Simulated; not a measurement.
# Interface layers in NbN/Be2C/NbN, part 3 of 6

What does a monolayer at the interface do to tunnelling in NbN/Be2C/NbN? Both electrodes are NbN rock salt(111); the barrier is Be2C fluorite(111) (whole trilayers). In the first transport cell, after relaxation, the nearest pair of electrode and barrier is Nb–Be at 2.69 Å, at a slant, at the lower face and Nb–Be at 2.69 Å, at a slant, at the upper one. Added layers are forced onto the same net, whatever their own spacing. All share a net of side 3.062 Å, which strains the lower electrode by -2.0 % and the barrier by +0.0 %, against typed lattice constants near PBE's. The first steps treat the bulk electrodes alone.

PBE DFT, plane waves, PAW files (the session's first sound run).

So far. Step 3 (Relaxation, 17 atoms): The largest force component on a free atom ends at 0.025 eV/Å. The work functions of the outer faces are 5.93 and 5.93 eV.

**4. The open system: T(E), inserted clean, atomic planes in the barrier 9**

This step: PBE DFT, plane waves, PAW files; ballistic transmission by layer matching between semi-infinite leads.

System of this step: NbN/Be2C/NbN. The cell holds 39 atoms: 16 Nb, 14 N, 6 Be and 3 C. Cell: a = 3.062 Å, b = 3.062 Å, c = 60.886 Å, α = 90.0°, β = 90.0°, γ = 120.0°. Regions: left electrode, 15 atoms (8 Nb and 7 N); barrier, 9 atoms (6 Be and 3 C); right electrode, 15 atoms (8 Nb and 7 N). Vacuum lies along c.

The relaxed core is set between ideal electrode layers (this cell holds 9 atomic planes between the electrodes; where that differs from the relaxed slab, whole periods were copied in or cut out without a new relaxation), which the solver continues as semi-infinite leads. A wide energy window on a coarse mesh (12×12) shows where the Fermi level lies against the barrier's bands; the projected density of states shows how far the metals' states reach in.

input.yaml reads:

```yaml
crystal:
  lattice:
    - [3.062, 0.0, 0.0]
    - [-1.531, 2.6517697864, 0.0]
    - [0.0, 0.0, 60.8863814225]
  atoms:
    - { symbol: Nb, position: [0.33333333, 0.66666667, 0.1149682382] }
    - { symbol: "N", position: [0.66666667, 0.33333333, 0.136481264] }
    - { symbol: Nb, position: [0.0, 0.0, 0.1579942899] }
    - { symbol: "N", position: [0.33333333, 0.66666667, 0.1795073157] }
    - { symbol: Nb, position: [0.66666667, 0.33333333, 0.2010203416] }
    - { symbol: "N", position: [0.0, 0.0, 0.2225333674] }
    - { symbol: Nb, position: [0.33333333, 0.66666667, 0.2440463933] }
    - { symbol: "N", position: [0.66666667, 0.33333333, 0.2655594191] }
    - { symbol: Nb, position: [0.0, 0.0, 0.287072445] }
    - { symbol: "N", position: [0.33333333, 0.66666667, 0.3085854708] }
    - { symbol: Nb, position: [0.66666667, 0.33333333, 0.3300984967] }
    - { symbol: "N", position: [0.0, 0.0, 0.3516115225] }
    - { symbol: Nb, position: [0.33333333, 0.66666667, 0.3731245484] }
    - { symbol: "N", position: [0.66666667, 0.33333333, 0.3946375742] }
    - { symbol: Nb, position: [0.0, 0.0, 0.4156094159] }
    - { symbol: Be, position: [0.33333333, 0.66666667, 0.4488805983] }
    - { symbol: C, position: [0.66666667, 0.33333333, 0.458703194] }
    - { symbol: Be, position: [0.0, 0.0, 0.4682702556] }
    - { symbol: Be, position: [0.66666667, 0.33333333, 0.489972957] }
    - { symbol: C, position: [0.0, 0.0, 0.5000000286] }
    - { symbol: Be, position: [0.33333333, 0.66666667, 0.5100271067] }
    - { symbol: Be, position: [0.0, 0.0, 0.5317298109] }
    - { symbol: C, position: [0.33333333, 0.66666667, 0.5412968656] }
    - { symbol: Be, position: [0.66666667, 0.33333333, 0.5511194664] }
    - { symbol: Nb, position: [0.0, 0.0, 0.5843906209] }
    - { symbol: "N", position: [0.33333333, 0.66666667, 0.6053624258] }
    - { symbol: Nb, position: [0.66666667, 0.33333333, 0.6268754516] }
    - { symbol: "N", position: [0.0, 0.0, 0.6483884775] }
    - { symbol: Nb, position: [0.33333333, 0.66666667, 0.6699015033] }
    - { symbol: "N", position: [0.66666667, 0.33333333, 0.6914145292] }
    - { symbol: Nb, position: [0.0, 0.0, 0.712927555] }
    - { symbol: "N", position: [0.33333333, 0.66666667, 0.7344405809] }
    - { symbol: Nb, position: [0.66666667, 0.33333333, 0.7559536067] }
    - { symbol: "N", position: [0.0, 0.0, 0.7774666326] }
    - { symbol: Nb, position: [0.33333333, 0.66666667, 0.7989796584] }
    - { symbol: "N", position: [0.66666667, 0.33333333, 0.8204926843] }
    - { symbol: Nb, position: [0.0, 0.0, 0.8420057101] }
    - { symbol: "N", position: [0.33333333, 0.66666667, 0.863518736] }
    - { symbol: Nb, position: [0.66666667, 0.33333333, 0.8850317618] }
kpoints:
  mp_grid: { grid: [12, 12, 1] }
scf:
  occupations: { method: fermi_dirac, width: 0.1 }
  max_iter: 150
hamiltonian:
  xc: pbe
output:
  transmission:
    kmesh: [12, 12]
    e_range: [-2, 3]
    de: 0.1
    leads: [[6, 8], [31, 33]]
  dos: { projected: true, e_range: [-6, 5], de: 0.05 }
  write_potential: true
  write_density: true
  volumetric_format: npy
```

Launch:

```sh
$ dft run input.yaml --threads 4 --pin off --max-ram 10240MiB --backend cpu --events-out ev --progress --plain --runs-dir out
```

Numbers of over 12 decimals in the logs are rounded to 6 here.

Log:

```text
Warning: the atoms were moved onto the symmetric positions of the space group found under crystal.symmetry.tolerance 1.0e-5 (fractional; no operation is sought that the atoms, as they stand in a round, miss by more than twice it, and no atom is moved by as much as it), and the run uses the moved positions. Before a round's move an operation carried an atom to 3.05e-6 Å from where it should land, the largest such dist [...]
[...]
Crystal: 39 atoms, lattice volume = 494.380 Å³
Basis set: ecut = 420 eV, 9611 PW (Γ)
Bands: 190, of which v1, the nominal top of the filled ones, is band 151 counted from 1 (150 counted from 0)
Symmetry: 12 space group operations
[...]
k-points: 19 of 144
[...]
SCF iter   1: F=—  HF=-79546.427555 eV  |F-HF|=—  |Δ(HF+E_count)|=         —  Δρ=8.19e-3  dr2=1.76e1  ethr=1.77e-3  ⟨swp⟩=9.4  Hψ=18225  notcnv=0
[...]
SCF iter   9: F=-79546.250702 eV  HF=-79546.250702 eV  |F-HF|=1.28e-9  |Δ(HF+E_count)|=   1.66e-9  Δρ=8.02e-7  dr2=6.64e-9  ethr=3.31e-11  ⟨swp⟩=3.1  Hψ=6562  notcnv=0
SCF 1 converged in 9 iterations: F = -79546.250702 eV  dr2 = 6.64e-9
[...]
transmission: 114 of 1140 steps passed
transmission: 230 of 1140 steps passed
[...]
transmission: 1140 of 1140 steps passed
WARN: The output density's exchange-correlation potential varies sharply where the density is thin. Do not read a vacuum level from v_tot or v_xc, or from such a field of the output density. On a cell that repeats whose density bears no net charge and no dipole along the vacuum's axis use v_es (v_loc + v_h of the components); under efield.dipole_correction with no amplitude use v_es + v_field, which holds any externa [...]
SCF converged after 9 iterations
Free energy (F): -79546.250702 eV
[...]
Internal energy: -79545.647954 eV  (E = F + TS)
E sigma→0 (E₀):  -79545.949328 eV
Entropy (-TS):   -0.602748 eV (-15.455 meV/atom)
Fermi energy:    14.011640 eV
[...]
--- Band table (eV; the first three rows and the last of 19) ---
  k-point 0: bands = [... 147 lower, 13.0938, 13.1819, 13.1819, 13.1940, 13.2055, 13.2900, 13.2930, 13.6353, ... 35 higher]
  k-point 1: bands = [... 147 lower, 12.9690, 13.2651, 13.2830, 13.3017, 13.3025, 13.3845, 13.3998, 13.5779, ... 35 higher]
  k-point 2: bands = [... 147 lower, 13.2180, 13.2700, 13.2728, 13.5615, 13.5625, 13.6697, 13.6750, 13.7419, ... 35 higher]
  k-point 18: bands = [... 147 lower, 13.8439, 13.8510, 13.8510, 14.3973, 14.3973, 14.5614, 14.5614, 14.6452, ... 35 higher]
--- Transmission ---
  basis      : 73 plane waves across, 60 finite elements along
  points     : 19, standing for a mesh of 12 x 12
  energies   : 51 from -2.000000 to 3.000000 eV about the Fermi level, 0.100000 eV apart; the leads are filled to 0.000000 eV, and channels, transmission and decay are at 0.000000 eV
  crystal 0  : Nb1N1, at the sites [6, 8], period 2.6197 Å, over 18.34 Å; its Hamiltonian steps by up to 8.3 meV
    offset         : up to 0.0000 Å between an atom of the period and one for which it stands
    channels       : 1.847222e0 a spin
    conductance    : none, the energies end too early or step too widely for 300 K: set another output.transmission.e_range or a lower de, or, where they end at an eighth of basis.ecutwfc, a higher one
    slowest decay  : 0.0369 /Å at (0.3333, 0.3333)
  crystal 1  : N1Nb1, at the sites [31, 33], period 2.6197 Å, over 18.34 Å; its Hamiltonian steps by up to 8.3 meV
[...]
channels       : 1.847222e0 a spin
[...]
slowest decay  : 0.0369 /Å at (0.3333, 0.3333)
  junction   : crystal 0 to crystal 1, 17.34 to 43.55 Å
    transmission   : 2.297852e-1 a spin
[...]
```

It took 1.9 min on 4 threads of Arm Neoverse V1, shared host; peak memory 3.4 GiB; 7.4 min of CPU time.

This step gave:

| Quantity | Value |
| --- | --- |
| free energy | -79546.2507 eV |
| Fermi energy | 14.01 eV |
| level to which the leads are filled | 0 eV from the Fermi level |
| transmission at the Fermi level (a spin, zone mean) | 0.2298 |
| channels of the lower lead | 1.847 |
| channels of the upper lead | 1.847 |
| potential step in the lower lead | 8.3 meV |
| potential step in the upper lead | 8.3 meV |

One spin. Table of transmission, zone mean by energy, zero at the Fermi level:

| energy (eV) | transmission, zone mean |
| --- | --- |
| -2.00 | 0.109 |
| -1.90 | 0.0763 |
| -1.70 | 0.150 |
| -1.60 | 0.205 |
| -1.50 | 0.234 |
| -1.30 | 0.285 |
| -1.20 | 0.353 |
| -1.10 | 0.371 |
| -0.90 | 0.369 |
| -0.80 | 0.296 |
| -0.60 | 0.115 |
| -0.50 | 0.104 |
| -0.40 | 0.111 |
| -0.20 | 0.145 |
| -0.10 | 0.155 |
| 0.00 | 0.230 |
| 0.20 | 0.231 |
| 0.30 | 0.237 |
| 0.40 | 0.256 |
| 0.60 | 0.334 |
| 0.70 | 0.371 |
| 0.80 | 0.411 |
| 1.00 | 0.379 |
| 1.10 | 0.351 |
| 1.20 | 0.276 |
| 1.40 | 0.194 |
| 1.50 | 0.182 |
| 1.60 | 0.130 |
| 1.80 | 0.156 |
| 1.90 | 0.113 |
| 2.10 | 0.153 |
| 2.20 | 0.111 |
| 2.30 | 0.0163 |
| 2.50 | 0.0151 |
| 2.60 | 0.0184 |
| 2.70 | 0.0303 |
| 2.90 | 0.0431 |
| 3.00 | 0.0299 |

One spin. The open channels, zone mean, lower lead = upper lead by energy, zero at the Fermi level:

| energy (eV) | open channels, zone mean, lower lead = upper lead |
| --- | --- |
| -2.00 | 0.944 |
| -1.90 | 0.903 |
| -1.70 | 1 |
| -1.60 | 1.17 |
| -1.50 | 1.25 |
| -1.30 | 1.25 |
| -1.20 | 1.29 |
| -1.10 | 1.29 |
| -0.90 | 1.5 |
| -0.80 | 1.54 |
| -0.60 | 1.46 |
| -0.50 | 1.46 |
| -0.40 | 1.54 |
| -0.20 | 1.79 |
| -0.10 | 1.75 |
| 0.00 | 1.85 |
| 0.20 | 1.93 |
| 0.30 | 1.76 |
| 0.40 | 1.85 |
| 0.60 | 2.06 |
| 0.70 | 2.18 |
| 0.80 | 2.10 |
| 1.00 | 2.35 |
| 1.10 | 2.20 |
| 1.20 | 2.16 |
| 1.40 | 1.94 |
| 1.50 | 1.77 |
| 1.60 | 1.85 |
| 1.80 | 1.78 |
| 1.90 | 1.66 |
| 2.10 | 1.76 |
| 2.20 | 1.72 |
| 2.30 | 1.64 |
| 2.50 | 1.28 |
| 2.60 | 1.12 |
| 2.70 | 1.33 |
| 2.90 | 0.910 |
| 3.00 | 1.03 |

Transmission over k1 and k2. At 0.0000 eV from the Fermi level.

Values, 12 rows by 12 columns:
```
0.012 0.007 0.025 0.776 0.776 0.025 0.007 0.012 0.026 0.035 0.035 0.026
0.047 0.025 0.029 0.223 0.988 0.223 0.029 0.025 0.047 0.035 0.000 0.035
0.015 0.776 0.223 0.131 0.534 0.534 0.131 0.223 0.776 0.015 0.035 0.035
0.047 0.776 0.988 0.534 0.133 0.240 0.133 0.534 0.988 0.776 0.047 0.026
0.012 0.025 0.223 0.534 0.240 0.552 0.552 0.240 0.534 0.223 0.025 0.012
0.006 0.007 0.029 0.131 0.133 0.552 0.503 0.552 0.133 0.131 0.029 0.007
0.012 0.012 0.025 0.223 0.534 0.240 0.552 0.552 0.240 0.534 0.223 0.025
0.047 0.026 0.047 0.776 0.988 0.534 0.133 0.240 0.133 0.534 0.988 0.776
0.015 0.035 0.035 0.015 0.776 0.223 0.131 0.534 0.534 0.131 0.223 0.776
0.047 0.035 0.000 0.035 0.047 0.025 0.029 0.223 0.988 0.223 0.029 0.025
0.012 0.026 0.035 0.035 0.026 0.012 0.007 0.025 0.776 0.776 0.025 0.007
0.006 0.012 0.047 0.015 0.047 0.012 0.006 0.012 0.047 0.015 0.047 0.012
```
Columns: k1 (b1) from -0.5 to 0.417; rows upwards: k2 (b2) from -0.5 to 0.417.

Open channels of the lower lead over k1 and k2. At 0.0000 eV from the Fermi level.

Ten even steps from '0' (0.00) to '9' (5.00):
```
222442222442
422424224404
244666644244
442666662442
224666666422
222666966622
222466666642
424426666624
244244666644
440442242422
224422224422
224242224242
```
Columns: k1 (b1) from -0.5 to 0.417; rows upwards: k2 (b2) from -0.5 to 0.417.

Projected DOS an atom over height of the atomic layer and energy from the Fermi level. Layers: Nb N Nb N Nb N Nb N Nb N Nb N Nb N Nb Be C Be Be C Be Be C Be Nb N Nb N Nb N Nb N Nb N Nb N Nb N Nb; projections on atoms miss part of the total, and the computed bands can run out at the top of the range; a column is the mean of 3 neighbouring layers, the last of those left over.

Ten even steps from '_' (0.01 states/eV) to '@' (1.44 states/eV), each cell a mean:
```
##==%%==##______##==%%==##
%%++##++%%______%%++##++%%
@@==##==%%______%%==##==@@
**==##==%%______%%==##==**
++--==::##______##::==--++
++::--::++______++::--::++
++::--::--______--::--::++
**::--::--______--::--::**
==::::::--______--::::::==
==..::..==______==..::..==
::..::..::______::..::..::
::..::....______....::..::
::....__::__..__::__....::
..__..__::......::__..__..
________::..::..::________
________....::....________
__________::..::__________
__..__..__--..--__..__..__
..::..::..::::::..::..::..
--------::::::::::--------
==++==++==......==++==++==
##@@@@@@##......##@@@@@@##
```
Columns: height of the atomic layer (Å) from 8.31 to 52.6 (not evenly spaced); rows upwards: energy from the Fermi level (eV) from -6 to 2.35.

At the Fermi level the transmission is 0.23, as a zone mean for one spin on this coarse mesh. At the Fermi level the layers of this cell's barrier hold from 0.0039 to 0.13 states an eV and atom. In the worse lead the potential repeats within 8.3 meV, which the program lets pass.

**5. Conductance, inserted clean, atomic planes in the barrier 9**

The conductance needs T(E) within ten thermal energies of the Fermi level, on steps under 1.5 kT, and a finer mesh (30×30), since the current can rest on few wavevectors.

Edit input.yaml of step 4 so:

```diff
@@ -54,9 +54,5 @@
   transmission:
-    kmesh: [12, 12]
-    e_range: [-2, 3]
-    de: 0.1
+    kmesh: [30, 30]
+    e_range: [-0.26, 0.27]
+    de: 0.0375
     leads: [[6, 8], [31, 33]]
-  dos: { projected: true, e_range: [-6, 5], de: 0.05 }
-  write_potential: true
-  write_density: true
-  volumetric_format: npy
```

Log:

```text
[...]
Crystal: 39 atoms, lattice volume = 494.380 Å³
Basis set: ecut = 420 eV, 9611 PW (Γ)
Bands: 190, of which v1, the nominal top of the filled ones, is band 151 counted from 1 (150 counted from 0)
Symmetry: 12 space group operations
[...]
k-points: 19 of 144
[...]
SCF iter   1: F=—  HF=-79546.427555 eV  |F-HF|=—  |Δ(HF+E_count)|=         —  Δρ=8.19e-3  dr2=1.76e1  ethr=1.77e-3  ⟨swp⟩=9.4  Hψ=18225  notcnv=0
[...]
SCF iter   9: F=-79546.250702 eV  HF=-79546.250702 eV  |F-HF|=1.28e-9  |Δ(HF+E_count)|=   1.66e-9  Δρ=8.02e-7  dr2=6.64e-9  ethr=3.31e-11  ⟨swp⟩=3.1  Hψ=6562  notcnv=0
SCF 1 converged in 9 iterations: F = -79546.250702 eV  dr2 = 6.64e-9
[...]
transmission: 467 of 4641 steps passed
transmission: 934 of 4641 steps passed
[...]
transmission: 4641 of 4641 steps passed
SCF converged after 9 iterations
Free energy (F): -79546.250702 eV
[...]
Internal energy: -79545.647954 eV  (E = F + TS)
E sigma→0 (E₀):  -79545.949328 eV
Entropy (-TS):   -0.602748 eV (-15.455 meV/atom)
Fermi energy:    14.011640 eV
[...]
--- Band table (eV; the first three rows and the last of 19) ---
  k-point 0: bands = [... 147 lower, 13.0938, 13.1819, 13.1819, 13.1940, 13.2055, 13.2900, 13.2930, 13.6353, ... 35 higher]
  k-point 1: bands = [... 147 lower, 12.9690, 13.2651, 13.2830, 13.3017, 13.3025, 13.3845, 13.3998, 13.5779, ... 35 higher]
  k-point 2: bands = [... 147 lower, 13.2180, 13.2700, 13.2728, 13.5615, 13.5625, 13.6697, 13.6750, 13.7419, ... 35 higher]
  k-point 18: bands = [... 147 lower, 13.8439, 13.8510, 13.8510, 14.3973, 14.3973, 14.5614, 14.5614, 14.6452, ... 35 higher]
--- Transmission ---
  basis      : 73 plane waves across, 51 finite elements along
  points     : 91, standing for a mesh of 30 x 30
  filling    : by the input's occupations and mesh, since the crystals that have channels conduct as metals do. If one of these is a semiconductor, that mesh has misplaced its level
[...]
filled         : 21.7 meV under the level at which it is neutral
    channels       : 1.695556e0 a spin
    conductance    : 1.6090e15 S/m² at 300 K; may be off by some 0.0 % by where its bands' edges are placed, 2.5 % from the k-mesh, 0.1 % from the distance to neutral
    slowest decay  : 0.0394 /Å at (0.3333, 0.3333)
[...]
filled         : 21.7 meV under the level at which it is neutral
    channels       : 1.695556e0 a spin
[...]
slowest decay  : 0.0394 /Å at (0.3333, 0.3333)
  junction   : crystal 0 to crystal 1, 17.34 to 43.55 Å
    transmission   : 1.919248e-1 a spin
    conductance    : 1.8230e14 S/m² at 300 K (1.7191e14 on every other point, 1.8212e14 on every other energy)
    error estimate : 0.1 % from the energy spacing and 1.4 % from band edges of the leads and from resonances (wavevectors taken as independent; lower de), 8.0 % from the k-mesh, 8.8 % from the steps of its leads' Hamiltonians or their offsets (lay more layers), 2.6 % from the distance to neutral
    resistance     : 4.8640e-3 Ω µm² beyond half of each lead's own
```

Run time: 2.4 min. Hardware: 4 threads; peak memory 2.9 GiB.

Numbers from this step:

```
transmission at the Fermi level (a spin, zone mean) : 0.1919
channels of the lower lead                          : 1.696
channels of the upper lead                          : 1.696
ballistic conductance of the lower lead             : 1.61e15 S/m²
ballistic conductance of the upper lead             : 1.61e15 S/m²
junction conductance                                : 1.82e14 S/m²
error estimates by source, in the log's order       : 0.1, 1.4, 8, 8.8, 2.6 %
resistance-area product beyond the leads            : 0.004864 Ω um²
```

One spin. Transmission, zone mean against energy, zero at the Fermi level:

| energy (eV) | transmission, zone mean |
| --- | --- |
| -0.260 | 0.133 |
| -0.223 | 0.135 |
| -0.185 | 0.146 |
| -0.147 | 0.156 |
| -0.110 | 0.161 |
| -0.072 | 0.171 |
| -0.035 | 0.186 |
| 0.003 | 0.192 |
| 0.040 | 0.201 |
| 0.077 | 0.210 |
| 0.115 | 0.216 |
| 0.152 | 0.216 |
| 0.190 | 0.216 |
| 0.228 | 0.231 |
| 0.265 | 0.239 |

One spin. The open channels, zone mean, lower lead = upper lead by energy, zero at the Fermi level:

| energy (eV) | open channels, zone mean, lower lead = upper lead |
| --- | --- |
| -0.260 | 1.73 |
| -0.223 | 1.75 |
| -0.185 | 1.78 |
| -0.147 | 1.78 |
| -0.110 | 1.75 |
| -0.072 | 1.71 |
| -0.035 | 1.66 |
| 0.003 | 1.70 |
| 0.040 | 1.68 |
| 0.077 | 1.70 |
| 0.115 | 1.74 |
| 0.152 | 1.78 |
| 0.190 | 1.80 |
| 0.228 | 1.82 |
| 0.265 | 1.84 |

Transmission over k1 and k2. At 0.0025 eV from the Fermi level.

Values, 12 rows by 16 columns, each cell a mean:
```
0.009 0.008 0.021 0.051 0.169 0.134 0.058 0.011 0.007 0.012 0.022 0.037 0.021 0.035 0.027 0.016
0.029 0.018 0.020 0.104 0.466 0.842 0.359 0.068 0.017 0.019 0.031 0.042 0.029 0.007 0.029 0.039
0.098 0.161 0.209 0.123 0.202 0.613 0.628 0.216 0.094 0.167 0.204 0.100 0.060 0.018 0.023 0.020
0.066 0.259 0.808 0.607 0.294 0.220 0.303 0.252 0.157 0.416 0.826 0.526 0.159 0.042 0.031 0.036
0.022 0.081 0.337 0.598 0.470 0.260 0.373 0.488 0.366 0.315 0.573 0.566 0.225 0.051 0.018 0.016
0.007 0.010 0.042 0.116 0.197 0.204 0.433 0.690 0.646 0.481 0.251 0.184 0.124 0.033 0.010 0.007
0.010 0.010 0.017 0.094 0.214 0.353 0.297 0.489 0.654 0.601 0.325 0.278 0.309 0.174 0.060 0.013
0.027 0.022 0.030 0.071 0.545 0.859 0.599 0.287 0.277 0.332 0.233 0.301 0.663 0.787 0.523 0.025
0.092 0.034 0.041 0.056 0.090 0.506 0.446 0.195 0.156 0.380 0.431 0.217 0.214 0.456 0.483 0.062
0.060 0.025 0.010 0.010 0.051 0.044 0.095 0.068 0.073 0.313 0.816 0.571 0.153 0.065 0.099 0.030
0.020 0.029 0.033 0.017 0.036 0.028 0.018 0.011 0.013 0.086 0.434 0.527 0.274 0.050 0.011 0.012
0.008 0.016 0.035 0.053 0.085 0.041 0.017 0.008 0.007 0.014 0.029 0.071 0.098 0.036 0.015 0.007
```
Columns: k1 (b1) from -0.5 to 0.467; rows upwards: k2 (b2) from -0.5 to 0.467.

G = 1.8e14 S/m² (1/G = 0.00549 Ω µm²). The largest error estimate is 8.8 %, from the leads' potential steps. In the worse lead the potential repeats within 8.3 meV, which the program lets pass, though it still puts 8.8 % of error on the junction's conductance through them. By hand, Landauer's formula with T at one energy: G = (e²/h) ΣT / A = 3.874e-5 S × 0.384 / 8.120 Å² = 1.8e14 S/m², with T summed over both spins. The printed value averages T over the Fermi window and is 1.00 times this.

(Part 3 of 6 ends here.)

[Logs are printed without paths, hosts, clocks, repeated set-up lines and the standing remarks that a program may print on its own settings, such as how far it seeks lower states.]

[Hosts, paths, dates, database ids (printed as entryN), source tags and the programs' standing remarks are cut or masked in the printed files.]
